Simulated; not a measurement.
Records of electronic-structure calculations.

Fe(110) / 4.5 Å vacuum / Fe(110): current against voltage. The cell holds 24 atoms: 24 Fe. Cell: a = 2.482 Å, b = 2.482 Å, c = 63.092 Å, α = 90.0°, β = 90.0°, γ = 109.5°. It derives from Fe. Regions: left lead, 12 atoms (12 Fe); right lead, 12 atoms (12 Fe). Vacuum lies along c. The calculation used plane-wave DFT, PBE, PAW files, collinear spin; density and current solved under bias between two reservoirs (Landauer), atoms on ideal sites; PAW set soft_1, with cutoff 420 eV, 8×8×1 k-mesh, Fermi-Dirac occupations, smearing width 0.1 eV, left face Fe(110), right face Fe(110), gap 4.5 A, plane to plane, alignment parallel, PAW set soft 1, starting moments on Fe, summing to 72 μB in one of its runs. The conductance at 0 V is 1.5e14 S/m². The current density at 0.2 V is 2.37e13 A/m², the current density at 0.5 V is 5.56e13 A/m² and the current density at 1 V is 1.19e14 A/m². The voltage drop at 1 V is 0.940 V. It took 2 runs, 59 min in all on 8 threads of Arm Neoverse V2, shared host (the runs of this entry). The junction passes 1.2e14 A/m² at 1 V and has a conductance of 1.5e14 S/m² at 0 V. With 0.11 G0 per surface cell the junction lies between tunnelling and contact. The run is spin-polarised, with a total moment of 56.22 μB a cell (absolute 59.13). The program's warnings: xc potential rough in thin density. On every other k-point the current differs by up to 8.4 % (at 0.2 V), a sign, though no proof, that the mesh serves. One magnetic start was tried for each arrangement, and the two spins conduct in parallel without mixing.

[Hosts, paths, dates, database ids (printed as entryN), source tags and the programs' standing remarks are cut or masked in the printed files.]
